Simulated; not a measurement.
## Rh(100) / 3 layers Pd(100) / Rh(100): conductance against the set of pseudopotentials

Wanted: the least effort in the set of pseudopotentials that serves for the transmission of Rh(100) / 3 layers Pd(100) / Rh(100).

Method: unnamed-code plane-wave DFT, PBE, norm-conserving files; ballistic transport by layer matching (Landauer), zero bias, in the first sound run; inputs show where later runs differ, in the unnamed code.

### 1. The starting structure

The cell holds 12 atoms: 9 Rh and 3 Pd. Its edges and angles: a = 2.689 Å, b = 2.689 Å, c = 23.218 Å, α = 90.0°, β = 90.0°, γ = 90.0°. It derives from Rh and Pd. Regions: lead, 9 atoms (9 Rh); films, 3 atoms (3 Pd). The structure is stacked along c, and the current runs across the ab planes.

### 2. Rung 1

This rung of a ladder sets the set of pseudopotentials to jth, with a cutoff of 2100 eV. Energies from -0.27 to 0.27 eV in steps of 0.036 eV cover the slope of the Fermi function at 300 K, so the program can form a conductance.

input.yaml reads:

```yaml
crystal:
  lattice:
    - [2.6891977995, 0.0, 0.0]
    - [0.0, 2.6891977995, 0.0]
    - [0.0, 0.0, 23.2177119129]
  atoms:
    - { symbol: Rh, position: [0.0, 0.0, 0.0409504177] }
    - { symbol: Rh, position: [0.5, 0.5, 0.122851253] }
    - { symbol: Rh, position: [0.0, 0.0, 0.2047520883] }
    - { symbol: Rh, position: [0.5, 0.5, 0.2866529236] }
    - { symbol: Pd, position: [0.0, 0.0, 0.371418755] }
    - { symbol: Pd, position: [0.5, 0.5, 0.4590495823] }
    - { symbol: Pd, position: [0.0, 0.0, 0.5466804097] }
    - { symbol: Rh, position: [0.5, 0.5, 0.631446241] }
    - { symbol: Rh, position: [0.0, 0.0, 0.7133470764] }
    - { symbol: Rh, position: [0.5, 0.5, 0.7952479117] }
    - { symbol: Rh, position: [0.0, 0.0, 0.877148747] }
    - { symbol: Rh, position: [0.5, 0.5, 0.9590495823] }
kpoints:
  mp_grid: { grid: [12, 12, 2] }
hamiltonian:
  xc: pbe
  pseudopotentials: { kind: paw, source: jth }
scf:
  occupations: { method: fermi_dirac, width: 0.1 }
output:
  transmission:
    leads: [[0, 1]]
    kmesh: [18, 18]
    e_range: [-0.27, 0.27]
    de: 0.036
```

Command:

```
$ dft run input.yaml --threads 4 --pin off --max-ram 8192MiB --backend cpu --events-out ev --progress --plain --runs-dir out
```

Numbers of over 12 decimals in the logs are rounded to 6 here.

Output:

```text
Warning: <dir> the checks of this Rh dataset prove no rule for summing its radial tables, as where they were carried onto another mesh than they were made on, and Gregory's rule is taken, under which a leading mesh point left out moves its sums only by what lay on the interval it spanned. That does not make them correct, and they differ from Quantum ESPRESSO's on this file; a re-export a fraction of a mesh step off can move them. hamiltonian.pseudopotentials.radial_quadrature: simpson_from_first_knot sums it by `pw.x`'s rule; on a PAW file no value gives `pw.x`'s numbers. What more to know: hamiltonian.pseudopotentials.radial_quadrature, in the input reference
Warning: <dir> the checks of this Pd dataset prove no rule for summing its radial tables, as where they were carried onto another mesh than they were made on, and Gregory's rule is taken, under which a leading mesh point left out moves its sums only by what lay on the interval it spanned. That does not make them correct, and they differ from Quantum ESPRESSO's on this file; a re-export a fraction of a mesh step off can move them. hamiltonian.pseudopotentials.radial_quadrature: simpson_from_first_knot sums it by `pw.x`'s rule; on a PAW file no value gives `pw.x`'s numbers. What more to know: hamiltonian.pseudopotentials.radial_quadrature, in the input reference
Engine: dft, aarch64-unknown-linux-gnu
Pseudopotentials: kind: paw
Pseudopotential: Rh, paw, valence charge 17, recommended cutoff 2100 eV (normal), Rh.paw
Pseudopotential: Pd, paw, valence charge 18, recommended cutoff 1110 eV (normal), Pd.paw
Functional definition: PBE
  parameter kappa = 0.804
  parameter beta = 0.066725
  exchange = pbe_x(kappa = kappa, mu = beta*pi^2/3)
  correlation = pbe_c(beta = beta)
Crystal: 12 atoms, lattice volume = 167.905 Å³
Basis set: ecut = 2100 eV, 36537 PW (Γ)
Bands: 125, of which v1, the nominal top of the filled ones, is band 104 counted from 1 (103 counted from 0)
Symmetry: 16 space group operations
Space group: P4/mmm (ITA 123), of the structure as read, at distance tolerance 5.5e-5 Å
k-points: 56 of 288
Non-local potential: Rh, projectors of the file, l = 0: 2, l = 1: 2, l = 2: 2
Non-local potential: Pd, projectors of the file, l = 0: 2, l = 1: 2, l = 2: 2
PAW form: soft (Blöchl's): semilocal exchange-correlation on the pseudo side does not see the compensation charge
PAW one-centre angular grid: Rh, 590 points (default); XC on 64 Gauss nodes
PAW one-centre angular grid: Pd, 590 points (default); XC on 134 of its mesh's 942 points in the sphere
Initial density: superposition of atomic densities (chi_scale 0.1, normalization cell, long waves of neutral atoms (reshape's long-wave potential 3.80 eV rms, cloud 2.81 Å wide))
Initial wavefunctions: pseudopotential atomic-orbital guess
[...]
SCF iter   5: F=—  HF=-78472.210597 eV  |F-HF|=—  |Δ(HF+E_count)|=   1.57e-3  Δρ=1.08e-3  dr2=1.23e-2  ethr=1.03e-4  ⟨swp⟩=1.0  Hψ=6679  notcnv=0  defer=304
SCF iter   6: F=—  HF=-78472.210668 eV  |F-HF|=—  |Δ(HF+E_count)|=   7.14e-5  Δρ=6.47e-4  dr2=1.17e-2  ethr=5.92e-6  ⟨swp⟩=1.9  Hψ=7256  notcnv=0  defer=304
SCF iter   7: F=—  HF=-78472.210649 eV  |F-HF|=—  |Δ(HF+E_count)|=   1.95e-5  Δρ=1.42e-4  dr2=5.18e-4  ethr=5.65e-6  ⟨swp⟩=1.0  Hψ=6679  notcnv=0  defer=304
SCF iter   8: F=—  HF=-78472.210650 eV  |F-HF|=—  |Δ(HF+E_count)|=   1.55e-6  Δρ=3.57e-5  dr2=6.59e-6  ethr=2.50e-7  ⟨swp⟩=1.3  Hψ=6791  notcnv=0  defer=304
SCF iter   9: F=—  HF=-78472.210559 eV  |F-HF|=—  |Δ(HF+E_count)|=   9.12e-5  Δρ=2.25e-5  dr2=6.30e-7  ethr=3.18e-9  ⟨swp⟩=2.9  Hψ=13922  notcnv=0  defer=304
SCF iter  10: F=—  HF=-78472.210559 eV  |F-HF|=—  |Δ(HF+E_count)|=   9.97e-8  Δρ=1.07e-5  dr2=7.86e-7  ethr=4.83e-11  ⟨swp⟩=12.8  Hψ=31732  notcnv=0
SCF iter  11: F=-78472.210559 eV  HF=-78472.210559 eV  |F-HF|=6.90e-9  |Δ(HF+E_count)|=   5.51e-8  Δρ=1.59e-6  dr2=8.48e-9  ethr=4.83e-11  ⟨swp⟩=2.0  Hψ=20232  notcnv=0
SCF 1 converged in 11 iterations: F = -78472.210559 eV  dr2 = 8.48e-9
[...]
transmission: 363 of 3575 steps passed
transmission: 715 of 3575 steps passed
[...]
transmission: 3223 of 3575 steps passed
WARN: the run was ended behind the SCF: a stop after 3394 completed steps of the transmission. The result of record stands; what else was asked for is given out only as far as it was finished by then, or is formed of that. The run will not end as completed
SCF converged after 11 iterations
Free energy (F): -78472.210559 eV
Harris-Foulkes:  -78472.210559 eV  (|F-HF|=6.90e-9)
Internal energy: -78471.638778 eV  (E = F + TS)
E sigma→0 (E₀):  -78471.924668 eV
Entropy (-TS):   -0.571781 eV (-47.648 meV/atom)
Fermi energy:    23.241631 eV
--- Per-component energies (eV) ---
  E_band       = -869.008224
  E_kinetic    = 4757.840527
  E_local      = -20172.578318  (includes V_loc(G=0)·N_el)
  E_nonlocal   = 6328.845808
  E_hartree    = 5780.951612
  E_xc         = -1602.336173
  E_vxc        = -2038.246130  (∫ρ·V_xc dr)
  E_paw        = -42743.043996  (= ΣΔE_a)
  E_vpaw       = -1306.769901  (= ΣTr[D̂ρ^β])
  E_aug_tail   = 0.000236  (compensation charges beyond the density's cutoff)
  E_ewald      = -30821.318473
  E_smearing   = -0.571781  (= −TS)
  E_closure    = 0.000000  (closes the sum)
  Σ components = -78472.210559   (vs F -78472.210559, Δ=0.00e0)
--- Band table (eV; the first three rows and the last of 56) ---
  k-point 0: bands = [... 100 lower, 22.6667, 22.7015, 22.7756, 22.7756, 22.8490, 22.8745, 23.1207, 23.3422, ... 17 higher]
  k-point 1: bands = [... 100 lower, 22.6233, 22.7799, 22.9393, 23.0595, 23.0595, 23.0997, 23.3307, 23.3307, ... 17 higher]
  k-point 2: bands = [... 100 lower, 22.5321, 22.5936, 22.6806, 22.8701, 22.9236, 22.9279, 23.1593, 23.1700, ... 17 higher]
  k-point 55: bands = [... 100 lower, 24.2114, 24.2431, 24.2442, 24.2455, 24.2482, 24.2498, 24.4234, 24.4234, ... 17 higher]
Error: SIGTERM received: cancelled by the caller after 3394 completed steps of the transmission, in an analysis behind the self-consistent cycle: that cycle's result was reported, and what else the deck asks for behind it is given out only as far as it was finished by then, or is formed of that: a resume of the run directory makes the rest
```

Wall time 35 min (4 threads of Arm Neoverse V2, shared host); peak memory 6.8 GiB.

In the SCF lines HF is the Harris–Foulkes energy and dr2 the Hartree energy of the density residual, in eV; the loop may stop once dr2 is under the threshold and the program's other checks hold. Hψ counts applications of the Hamiltonian.

The run was cut off at the time limit after its SCF cycle had converged; no result of it is taken.

The program's message: “Error: SIGTERM received: cancelled by the caller after 3394 completed steps of the transmission, in an analysis behind the self-consistent cycle: that cycle's result was reported, and what else the de …”

### 3. Rung 2

This rung of a ladder sets the set of pseudopotentials to nc-default, with a cutoff of 1197.3 eV.

This step: unnamed-code plane-wave DFT, PBE, norm-conserving files; ballistic transport by layer matching (Landauer), zero bias (unnamed code).

input.yaml, as its differences from that of step 2:

```diff
@@ -22,3 +22,3 @@
   xc: pbe
-  pseudopotentials: { kind: paw, source: jth }
+  pseudopotentials: { kind: nc }
 scf:
```

Output:

```text
[...]
Crystal: 12 atoms, lattice volume = 167.905 Å³
Basis set: ecut = 1197.300995 eV, 15811 PW (Γ)
Bands: 125, of which v1, the nominal top of the filled ones, is band 104 counted from 1 (103 counted from 0)
Symmetry: 16 space group operations
[...]
k-points: 56 of 288
[...]
SCF iter   1: F=—  HF=-39791.165681 eV  |F-HF|=—  |Δ(HF+E_count)|=         —  Δρ=2.69e-1  dr2=2.42e3  ethr=3.10e-3  ⟨swp⟩=10.1  Hψ=33092  notcnv=0  defer=179
[...]
SCF iter  21: F=-39772.891287 eV  HF=-39772.891287 eV  |F-HF|=4.69e-8  |Δ(HF+E_count)|=   1.24e-9  Δρ=3.55e-6  dr2=5.25e-8  ethr=4.83e-11  ⟨swp⟩=18.2  Hψ=32766  notcnv=0
SCF 1 converged in 21 iterations: F = -39772.891287 eV  dr2 = 5.25e-8
transmission: 385 of 3850 steps passed
transmission: 770 of 3850 steps passed
[...]
transmission: 3850 of 3850 steps passed
SCF converged after 21 iterations
Free energy (F): -39772.891287 eV
[...]
Internal energy: -39772.317959 eV  (E = F + TS)
E sigma→0 (E₀):  -39772.604623 eV
Entropy (-TS):   -0.573328 eV (-47.777 meV/atom)
Fermi energy:    21.960884 eV
[...]
--- Band table (eV; the first three rows and the last of 56) ---
  k-point 0: bands = [... 100 lower, 21.3905, 21.4226, 21.4941, 21.4941, 21.5688, 21.5966, 21.8405, 22.0609, ... 17 higher]
  k-point 1: bands = [... 100 lower, 21.3437, 21.5003, 21.6612, 21.7792, 21.7792, 21.8189, 22.0482, 22.0482, ... 17 higher]
  k-point 2: bands = [... 100 lower, 21.2521, 21.3138, 21.3981, 21.5920, 21.6434, 21.6491, 21.8787, 21.8886, ... 17 higher]
  k-point 55: bands = [... 100 lower, 22.9268, 22.9581, 22.9591, 22.9605, 22.9632, 22.9649, 23.1365, 23.1365, ... 17 higher]
--- Transmission ---
  basis      : 177 plane waves across, 70 finite elements along
  points     : 55, standing for a mesh of 18 x 18
  filling    : by the input's occupations and mesh, since the crystals that have channels conduct as metals do. If one of these is a semiconductor, that mesh has misplaced its level
  energies   : 16 from -0.270000 to 0.270000 eV about the Fermi level, 0.036000 eV apart; the leads are filled to 0.000000 eV, and channels, transmission and decay are at 0.018000 eV
  crystal 0  : Rh1, at the sites [0, 1], period 1.9016 Å, over 17.11 Å; its Hamiltonian steps by up to 1.0 meV
    offset         : up to 0.0000 Å between an atom of the period and one for which it stands
    filled         : 9.1 meV under the level at which it is neutral
    channels       : 2.172840e0 a spin
    conductance    : 2.3152e15 S/m² at 300 K; may be off by some 0.0 % by where its bands' edges are placed, 7.8 % from the k-mesh, 0.7 % from the distance to neutral
    slowest decay  : 0.0450 /Å at (0.5000, 0.2778)
  junction   : crystal 0 to crystal 0, 0.00 to 21.32 Å
    transmission   : 9.688719e-1 a spin
    conductance    : 1.0704e15 S/m² at 300 K (1.0171e15 on every other point, 1.0706e15 on every other energy)
    error estimate : 0.0 % from the energy spacing and 0.0 % from band edges of the leads and from resonances (wavevectors taken as independent; lower de), 9.2 % from the k-mesh, 0.7 % from the steps of its leads' Hamiltonians or their offsets (lay more layers), 0.8 % from the distance to neutral
    resistance     : 5.0227e-4 Ω µm² beyond half of each lead's own
```

Run time: 8.7 min. Hardware: 4 threads; peak memory 3.5 GiB.

Numbers from this step:

```yaml
free_energy: -39772.8913 eV
energy_at_zero_smearing: -39772.6046 eV
fermi_energy: 21.96 eV
cell_area: 7.232 Å²
step_of_the_lead_s_potential: 1 meV
ballistic_conductance_of_the_lead: 2.32e15 S/m²
estimated_errors_of_the_lead_s_conductance: 0, 7.8, 0.7 % (band edges, k-mesh, distance from neutral)
lead_conductance_per_cell: 2.161 G₀
conductance_of_the_junction: 1.07e15 S/m²
junction_conductance_per_cell: 0.9991 G₀
estimated_errors_of_the_junction_s_conductance: 0, 0, 9.2, 0.7, 0.8 % (energy step, band edges, k-mesh, leads' steps, distance from neutral)
area_resistance_that_the_stack_adds_contact_term_taken_off_spin_by_spin: 0.5023 fΩ m²
```

Per spin. Table of transmission, zone mean by energy, zero at the Fermi level:

| energy (eV) | transmission, zone mean |
| --- | --- |
| -0.270 | 1.28 |
| -0.234 | 1.26 |
| -0.198 | 1.25 |
| -0.162 | 1.25 |
| -0.126 | 1.17 |
| -0.090 | 1.12 |
| -0.054 | 1.09 |
| -0.018 | 0.991 |
| 0.018 | 0.969 |
| 0.054 | 0.945 |
| 0.090 | 0.988 |
| 0.126 | 0.983 |
| 0.162 | 0.956 |
| 0.198 | 0.914 |
| 0.234 | 0.870 |
| 0.270 | 0.848 |

Per spin. Open channels, zone mean, lead against energy, zero at the Fermi level:

| energy (eV) | open channels, zone mean, lead |
| --- | --- |
| -0.270 | 2.12 |
| -0.234 | 2.10 |
| -0.198 | 2.10 |
| -0.162 | 2.06 |
| -0.126 | 2.07 |
| -0.090 | 2.16 |
| -0.054 | 2.15 |
| -0.018 | 2.05 |
| 0.018 | 2.17 |
| 0.054 | 2.25 |
| 0.090 | 2.37 |
| 0.126 | 2.42 |
| 0.162 | 2.38 |
| 0.198 | 2.36 |
| 0.234 | 2.31 |
| 0.270 | 2.36 |

Transmission over k1 and k2. At -0.0180 eV from the Fermi level (the log's summary may quote the solved energy on the other side of it).

Ten even steps from '0' (0.00) to '9' (1.98):
```
964202496969420246
543085316061358034
320111005550011102
008166655555666180
425166666666666152
743066677777666034
991056766666765019
866556767776765566
990556767876765509
866556767776765566
991056766666765019
743066677777666034
425166666666666152
008166655555666180
320111005550011102
543085316061358034
964202496969420246
795304798989740359
```
Columns: k1 (b1) from -0.5 to 0.444; rows upwards: k2 (b2) from -0.5 to 0.444.

The lead's potential steps by 1 meV from period to period, small in itself. The program estimates the junction's conductance to 9.2 % from the k-mesh, 0.8 % from the leads' distance from neutral and 0.7 % from their steps.

By hand: 1/G − 1/G_lead = 1/1.070 − 1/2.315 = 0.502 fΩ m² with G in 10¹⁵ S/m².

[end of part 1 of 2]

[Logs are printed without paths, hosts, clocks, repeated set-up lines and the standing remarks that a program may print on its own settings, such as how far it seeks lower states.]

[Hosts, paths, dates, database ids (printed as entryN), source tags and the programs' standing remarks are cut or masked in the printed files.]
